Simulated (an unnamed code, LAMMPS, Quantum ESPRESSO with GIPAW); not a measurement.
# B12K6O21: from melt to NMR spectrum, part 3 of 3

LAMMPS, the unnamed code and Quantum ESPRESSO with GIPAW; PBE.

So far. Step 3 (Electric field gradients): Valence density in the ac plane at fractional y = 0.741, with atoms of B and K and O within 0.2 Å of it. It is the smooth field of the valence electrons, not physical close to the nuclei.

## (5) GIPAW: job nmr

Level of this step: DFT, PBE, plane-wave PAW (pslibrary 1.0.0 recipes), scalar-relativistic, GIPAW shieldings (Quantum ESPRESSO with GIPAW).

Linear response to a magnetic field of long wavelength gives the induced current, and from it the shielding tensor of every atom at once.

File nmr.in:

```
&inputgipaw
  job = 'nmr'
  prefix = 'x'
  tmp_dir = './tmp/'
  restart_mode = 'from_scratch'
  verbosity = 'low'
  q_gipaw = 0.01
  spline_ps = .true.
  conv_threshold = 1.0d-12
  use_nmr_macroscopic_shape = .false.
  pawproj(1) = .true.
  pawproj(2) = .true.
  pawproj(3) = .true.
/
```

The run is started by

```sh
> mpirun -np 4 gipaw.x -in nmr.in > nmr.out
```

Output:

```text
[banner, memory and clock lines left out]
[a note of our patched build left out]

     Parallelizing q-star over 1 images

     IMPORTANT: XC functional enforced from input :
     Exchange-correlation= PBE
                           (   1   4   3   4   0   0   0)
     Any further DFT definition will be discarded
     Please, verify this is what you really want

     Check: negative core charge=   -0.000004

     negative rho (up, down):  7.838E-05 0.000E+00
[...]
projs nearly linearly dependent: l=0  n1,n2= 1, 2  s=  0.99585241
[...]
alpha_pv=     58.1094 eV

     spline_ps is .false., expect some extrapolation errors

     q-space interpolation up to    60.00 Rydberg

     GIPAW job: nmr
     NMR macroscopic correction: no
[...]
Computing the magnetic susceptibility     isolve=0    ethr=  0.1000E-11
     Starting from scratch
     k-point #    1 of     1      pool #  1

     End of magnetic susceptibility calculation

     f-sum rule (1st term):
          -209.3033          0.0803          0.1159
             0.0838       -209.2721          0.1010
             0.1085          0.1022       -209.3220

     f-sum rule (2nd term):
            -3.9351          0.0018         -0.0050
             0.0012         -3.9382          0.0054
            -0.0066          0.0056         -3.9305

     f-sum rule (should be  -213.2242):
          -213.2384          0.0821          0.1108
             0.0850       -213.2103          0.1064
             0.1019          0.1078       -213.2525

[... susceptibilities left out ...]
     Contributions to the NMR chemical shifts: -------------------------------

     Macroscopic shape contribution in ppm:                    0.00
             0.0000          0.0000          0.0000
             0.0000          0.0000          0.0000
             0.0000          0.0000          0.0000

     Core contribution in ppm:

     Atom  1  B   pos: (  0.518610  0.757940  0.621973)  core sigma:         165.26
     Atom  2  B   pos: (  0.606650  0.491084  0.163789)  core sigma:         165.26
     Atom  3  B   pos: (  0.748729  0.268997  0.974210)  core sigma:         165.26
     Atom  4  B   pos: (  0.762400  0.787657  0.281762)  core sigma:         165.26
     Atom  5  B   pos: (  0.244540  0.330703  0.718162)  core sigma:         165.26
[...]
Atom 12  B   pos: (  0.039379  0.139248  0.933419)  core sigma:         165.26
     Atom 13  K   pos: (  0.210628  0.663174  0.262902)  core sigma:        1193.41
     Atom 14  K   pos: (  0.015517  0.653048  0.651919)  core sigma:        1193.41
     Atom 15  K   pos: (  0.328139  0.265767  0.075884)  core sigma:        1193.41
     Atom 16  K   pos: (  0.789879  0.768838  0.968762)  core sigma:        1193.41
     Atom 17  K   pos: (  0.187601  1.027427  0.521462)  core sigma:        1193.41
     Atom 18  K   pos: (  0.840702  0.153026  0.333745)  core sigma:        1193.41
     Atom 19  O   pos: (  0.483130  0.437215  0.308453)  core sigma:         271.07
     Atom 20  O   pos: (  0.485935  0.600518  0.033734)  core sigma:         271.07
     Atom 21  O   pos: (  0.749601  0.415432  0.843562)  core sigma:         271.07
     Atom 22  O   pos: (  0.627059  0.911265  0.227374)  core sigma:         271.07
     Atom 23  O   pos: (  0.475785  0.114501  0.360691)  core sigma:         271.07
[...]
Atom 39  O   pos: (  0.359412  0.748128  0.553774)  core sigma:         271.07

     Bare contribution in ppm:

     Atom  1  B   pos: (  0.518610  0.757940  0.621973)  bare sigma:         -54.01
[...]
Atom  2  B   pos: (  0.606650  0.491084  0.163789)  bare sigma:         -47.15
[...]
Atom  3  B   pos: (  0.748729  0.268997  0.974210)  bare sigma:         -45.83
[...]
Atom  4  B   pos: (  0.762400  0.787657  0.281762)  bare sigma:         -54.64
[...]
Atom 15  K   pos: (  0.328139  0.265767  0.075884)  Total sigma:        1129.79
[...]
K      15    anisotropy:     51.64    eta:    0.6930
[...]
Atom 16  K   pos: (  0.789879  0.768838  0.968762)  Total sigma:        1193.74
[...]
K      16    anisotropy:     39.57    eta:    0.5691
[...]
Atom 17  K   pos: (  0.187601  1.027427  0.521462)  Total sigma:        1140.26
[...]
K      17    anisotropy:    -72.44    eta:    0.7642
[...]
Atom 18  K   pos: (  0.840702  0.153026  0.333745)  Total sigma:        1202.17
[...]
K      18    anisotropy:     42.59    eta:    0.9938
[...]
Atom 19  O   pos: (  0.483130  0.437215  0.308453)  Total sigma:         169.22
[...]
O      19    anisotropy:    -33.49    eta:    0.9325
[...]
Atom 20  O   pos: (  0.485935  0.600518  0.033734)  Total sigma:         133.69
[...]
O      20    anisotropy:    154.62    eta:    0.6134
[...]
Atom 21  O   pos: (  0.749601  0.415432  0.843562)  Total sigma:         148.23
[...]
O      21    anisotropy:   -104.02    eta:    0.8147
[...]
Atom 22  O   pos: (  0.627059  0.911265  0.227374)  Total sigma:         153.15
[...]
O      22    anisotropy:    144.26    eta:    0.9922
[...]
Atom 23  O   pos: (  0.475785  0.114501  0.360691)  Total sigma:         130.07
[...]
O      23    anisotropy:    125.66    eta:    0.4814
[...]
Atom 24  O   pos: (  0.941643  0.227914  1.022571)  Total sigma:         127.38
[...]
O      24    anisotropy:   -141.23    eta:    0.7278
[...]
Atom 25  O   pos: (  0.643666  0.618867  0.643772)  Total sigma:         144.92
[...]
O      25    anisotropy:   -121.12    eta:    0.7628
[...]
Atom 26  O   pos: (  0.747102  0.611344  0.226682)  Total sigma:         152.25
[...]
O      26    anisotropy:    -97.09    eta:    0.5429
[...]
Atom 27  O   pos: (  0.692112  0.100081  0.892230)  Total sigma:         144.42
[...]
O      27    anisotropy:    -90.33    eta:    0.7202
[...]
Atom 28  O   pos: (  0.678220  0.334793  0.077060)  Total sigma:         175.77
[...]
O      28    anisotropy:     41.61    eta:    0.5490
[...]
Atom 29  O   pos: (  0.292512  0.317280  0.543235)  Total sigma:         135.91
[...]
O      29    anisotropy:    108.18    eta:    0.9345
[...]
Atom 30  O   pos: (  0.235992  0.743074  0.934755)  Total sigma:         154.29
[...]
O      30    anisotropy:    -91.57    eta:    0.5830
[...]
Atom 31  O   pos: (  0.108349  0.217657  0.775951)  Total sigma:         124.70
[...]
O      31    anisotropy:    -90.07    eta:    0.8693
[...]
Atom 32  O   pos: (  0.393587 -0.011410  0.902934)  Total sigma:         171.30
[...]
O      32    anisotropy:    -96.93    eta:    0.7618
[...]
Atom 33  O   pos: (  0.089576 -0.031481  0.977017)  Total sigma:         130.39
[...]
O      33    anisotropy:   -111.33    eta:    0.8019
[...]
Atom 34  O   pos: (  0.312196  0.452170  0.836980)  Total sigma:         138.78
[...]
O      34    anisotropy:     28.36    eta:    0.9535
[...]
Atom 35  O   pos: (  0.612376  0.304914  0.577838)  Total sigma:         149.89
[...]
O      35    anisotropy:    111.41    eta:    0.8403
[...]
Atom 36  O   pos: (  0.602788  0.913654  0.690059)  Total sigma:         133.01
[...]
O      36    anisotropy:   -114.75    eta:    0.6582
[...]
Atom 37  O   pos: (  0.330421  0.974758  0.124277)  Total sigma:         146.36
[...]
O      37    anisotropy:     98.05    eta:    0.9055
[...]
Atom 38  O   pos: (  0.913423  0.847131  0.352814)  Total sigma:          96.09
[...]
O      38    anisotropy:    150.85    eta:    0.8824
[...]
Atom 39  O   pos: (  0.359412  0.748128  0.553774)  Total sigma:          82.84
[...]
O      39    anisotropy:    180.01    eta:    0.8849
[...]
```

This build of gipaw.x prints that it isn't audited and that its numbers are no references by themselves.

The f-sum rule, a check on cutoff and mesh, is missed by at most 0.028 electrons on its diagonal, or 7.3e-4 an atom. Its off-diagonal terms don't vanish on a single k-point.

## (6) NMR parameters atom by atom

To read the numbers as a spectroscopist would, each atom is sorted by its first and second neighbours.

To turn shieldings into shifts, lines fitted to measured solids are used. 11B: δ = (94.1 − σ) / 0.982, zero at BF3·OEt2, fitted to 4 measured sites in BN, Ca(BH4)2, CaB2Si2O8 and Na2Al2B2O7, with a scatter of 0.19 ppm (standard error over the points kept). Those crystals were relaxed in atoms and cell by the unnamed code on the PAW set used for this model (soft_1). The σ that goes into the line is σ_iso plus the shape term of a spherical sample, 8.5 ppm here. NaBH4 (an ordered model of a disordered phase, 8 ppm off the line) was left out of the boron fit.

The shieldings hold no macroscopic shape term. Neighbours count within bond cut-offs, each next neighbour once, also across a shared edge; Qn counts bridges to any network cation, and angles are those at anions between two network cations; modifiers count anions within a fixed reach (Li 2.6, Na and Ca 3.0, Sr 3.2, Ba 3.4, K 3.45 Å to O), and bonds to H stay out of an anion's mean; (×n) marks like atoms. Qn is a tetrahedron with n bridging anions; a number in brackets is a coordination number. C_Q is for 11B, 17O and 39K.

```tsv
atom	surroundings	further	mean bond (Å)	bridge angle (°)	σ_iso (ppm)	span (ppm)	δ_iso (ppm)	C_Q (MHz)	η_Q
B1	B[3]	next 2 B	1.388	138	73.1	78.8	12.8	2.20	0.71
B2	B[4]	next 4 B	1.499	142	86.4	15.1	-0.8	0.94	0.48
B3	B[4]	next 4 B	1.486	135	88.2	12.7	-2.6	-0.51	0.52
B4	B[3]	next 2 B	1.394	149	72.1	66.3	13.7	2.12	0.91
B5	B[3]	next 3 B	1.387	147	76.5	25.6	9.3	2.14	0.44
B6	B[3]	next 3 B	1.371	142	75.6	12.3	10.2	2.26	0.24
B7	B[3]	next 3 B	1.384	151	77.0	34.1	8.8	1.99	0.57
B8	B[3]	next 3 B	1.377	134	72.0	21.5	13.9	2.45	0.22
B9	B[4]	next 4 B	1.495	137	87.4	7.1	-1.8	-0.18	0.23
B10	B[4]	next 4 B	1.505	142	85.0	19.6	0.6	-1.00	0.80
B11	B[3]	next 3 B	1.389	155	77.7	13.9	8.1	2.21	0.09
B12	B[3]	next 3 B	1.394	130	67.9	35.2	18.0	2.82	0.42
K13	K[7]	-	2.855	-	1177.4	32.2	-	-3.89	0.75
K14	K[7]	-	2.946	-	1200.1	38.7	-	5.70	0.91
K15	K[10]	-	2.740	-	1129.8	63.6	-	3.09	0.90
K16	K[10]	-	2.999	-	1193.7	47.1	-	3.53	0.86
K17	K[8]	-	2.848	-	1140.3	90.9	-	-4.00	0.91
K18	K[6]	-	2.793	-	1202.2	56.7	-	2.89	0.95
O19	bridging B-O-B	near 2 K	1.460	138	169.2	-	-	-7.76	0.40
O20	bridging B-O-B	near 3 K	1.461	153	133.7	-	-	-6.80	0.80
O21	bridging B-O-B	near 2 K	1.428	132	148.2	-	-	-5.92	0.60
O22	bridging B-O-B	near 2 K	1.413	161	153.1	-	-	-7.74	0.91
O23	bridging B-O-B	near 3 K	1.474	167	130.1	-	-	-7.75	0.63
O24	bridging B-O-B	near 2 K	1.453	118	127.4	-	-	6.44	0.80
O25	bridging B-O-B	near 2 K	1.404	143	144.9	-	-	-6.63	0.87
O26	bridging B-O-B	near 1 K	1.437	138	152.3	-	-	-6.46	0.23
O27	bridging B-O-B	near 1 K	1.417	151	144.4	-	-	-6.88	0.53
O28	bridging B-O-B	near 2 K	1.451	139	175.8	-	-	-7.42	0.24
O29	bridging B-O-B	near 3 K	1.468	134	135.9	-	-	-6.67	0.78
O30	bridging B-O-B	near 3 K	1.444	133	154.3	-	-	-6.46	0.56
O31	bridging B-O-B	near 2 K	1.416	141	124.7	-	-	-7.03	0.66
O32	bridging B-O-B	near 2 K	1.415	143	171.3	-	-	-7.25	0.63
O33	bridging B-O-B	near 3 K	1.452	132	130.4	-	-	-6.60	0.90
O34	bridging B-O-B	near 2 K	1.398	167	138.8	-	-	-7.60	0.20
O35	bridging B-O-B	near 1 K	1.414	127	149.9	-	-	-6.07	0.59
O36	bridging B-O-B	near 1 K	1.406	133	133.0	-	-	-5.91	0.52
O37	bridging B-O-B	near 3 K	1.458	139	146.4	-	-	-7.33	0.68
O38	non-bridging B-O	near 5 K	1.338	-	96.1	-	-	4.34	0.29
O39	non-bridging B-O	near 3 K	1.310	-	82.8	-	-	4.83	0.23
```

Gathered by surroundings (P_Q = |C_Q| (1 + η²/3)^½):

```tsv
nucleus	surroundings	atoms	scale	mean (ppm)	range (ppm)	mean P_Q (MHz)
11B	B[3]	8	δ_iso	11.9	8.1 to 18.0	2.37
11B	B[4]	4	δ_iso	-1.2	-2.6 to 0.6	0.70
17O	non-bridging B-O	2	σ_iso	89.5	82.8 to 96.1	4.63
17O	bridging B-O-B	19	σ_iso	145.5	124.7 to 175.8	7.33
39K	K[8]	1	σ_iso	1140.3	-	4.53
39K	K[10]	2	σ_iso	1161.8	1129.8 to 1193.7	3.71
39K	K[7]	2	σ_iso	1188.8	1177.4 to 1200.1	5.34
39K	K[6]	1	σ_iso	1202.2	-	3.29
```

Simulated spectrum: 11B fast MAS, 16.4 T (224.1 MHz), central transition to second order, lines broadened by 1.2 ppm; rigid lattice, with dipolar and J couplings and satellite transitions left out.

δ (ppm), intensity and a bar:
```
     23.2       0.00 
     22.3       0.00 
     21.4       0.00 
     20.5       0.00 
     19.5       0.00 
     18.6       0.01 
     17.7       0.03 #
     16.8       0.08 ##
     15.9       0.11 ###
     15.0       0.14 ####
     14.1       0.15 #####
     13.2       0.31 #########
     12.3       0.49 ###############
     11.4       0.53 ################
     10.4       0.60 ##################
      9.5       0.62 ##################
      8.6       0.65 ####################
      7.7       0.75 ######################
      6.9       0.86 ##########################
      6.8       0.86 ##########################
      5.9       0.66 ####################
      5.0       0.40 ############
      4.1       0.22 #######
      3.2       0.07 ##
      2.3       0.04 #
      1.4       0.07 ##
      0.4       0.38 ###########
     -0.5       0.58 ##################
     -1.4       0.93 ############################
     -1.7       1.00 ##############################
     -2.3       0.84 #########################
     -3.2       0.43 #############
     -4.1       0.05 ##
     -5.0       0.02 #
     -5.9       0.01 
     -6.8       0.01 
     -7.7       0.00 
     -8.6       0.00
```

Well-separated maxima, weaker and overlapping ones left out (ppm: height): 6.9: 0.86, -1.7: 1.00.

## (7) Outcome

```json
{
  "non-bridging anions per network cation": "0.17",
  "share of four-coordinate boron": "4 of 12",
  "11B, B with 3 neighbours": "8 atoms, mean δ_iso 11.9 ppm, mean P_Q 2.37 MHz",
  "11B, B with 4 neighbours": "4 atoms, mean δ_iso -1.2 ppm, mean P_Q 0.70 MHz",
  "17O, non-bridging B-O": "2 atoms, mean σ_iso 89.5 ppm, mean P_Q 4.63 MHz",
  "17O, bridging B-O-B": "19 atoms, mean σ_iso 145.5 ppm, mean P_Q 7.33 MHz",
  "39K, K with 8 neighbours": "1 atom, mean σ_iso 1140.3 ppm, mean P_Q 4.53 MHz",
  "39K, K with 10 neighbours": "2 atoms, mean σ_iso 1161.8 ppm, mean P_Q 3.71 MHz",
  "39K, K with 7 neighbours": "2 atoms, mean σ_iso 1188.8 ppm, mean P_Q 5.34 MHz",
  "39K, K with 6 neighbours": "1 atom, mean σ_iso 1202.2 ppm, mean P_Q 3.29 MHz"
}
```

What this shows: The 39 atoms fall into 8 classes of surroundings; 11B covers δ_iso -2.6 to 18.0 ppm over B[3] and B[4]. Higher coordination shields B: the mean shift drops by 13 ppm for each further neighbour. Planar BO3 has the far larger coupling (P_Q 2.4 against 0.7 MHz), which broadens its line and pulls it towards the narrow BO4 line, the more so the weaker the magnet. Non-bridging oxygens have smaller couplings than bridging ones (mean P_Q 4.6 against 7.3 MHz), as their bonds to the modifiers are more ionic. Over the 8 sites of class B[3], δ_iso falls with the mean bridging angle, by 0.31 ppm for each degree (correlation -0.82; few points, so a rough guide). The cell shrank by 12.4 % in volume. A cell this small, quenched at 50 K/ps, samples local units but gives no reliable shares of them. Strain and the lack of motion tend to raise the couplings of tetrahedral and modifier sites above measured ones. In tests on four oxide crystals this set-up gave field gradients 4 to 9 % above those of a second PAW code at oxygen, and 6 % below at Al in corundum. The response used a single k-point, (¼, ¼, ¼). In tests on three oxide cells of about 25 atoms that left errors of 1 to 3.5 ppm on Si and Al, under 1 ppm on B, Li and H and 5 to 12 ppm on O (r.m.s., against a shifted 2×2×2 mesh); other nuclei were not tested. Spans missed by up to 10 ppm on Si and Al and by tens of ppm on O, so none are given for anions.

[Banner, clock, file and message-heading lines were taken out of the pw.x and gipaw.x logs.]

[Logs are printed without paths, hosts, clocks, repeated set-up lines and the standing remarks that a program may print on its own settings, such as how far it seeks lower states.]

[Hosts, paths, dates, database ids (printed as entryN), source tags and the programs' standing remarks are cut or masked in the printed files.]

[Where a shifted k mesh is named, it is that of the shielding runs; field gradients and relaxations by the unnamed code can have run on the unshifted mesh.]

[This study's Quantum ESPRESSO runs used a patched development version (8.0dev).]
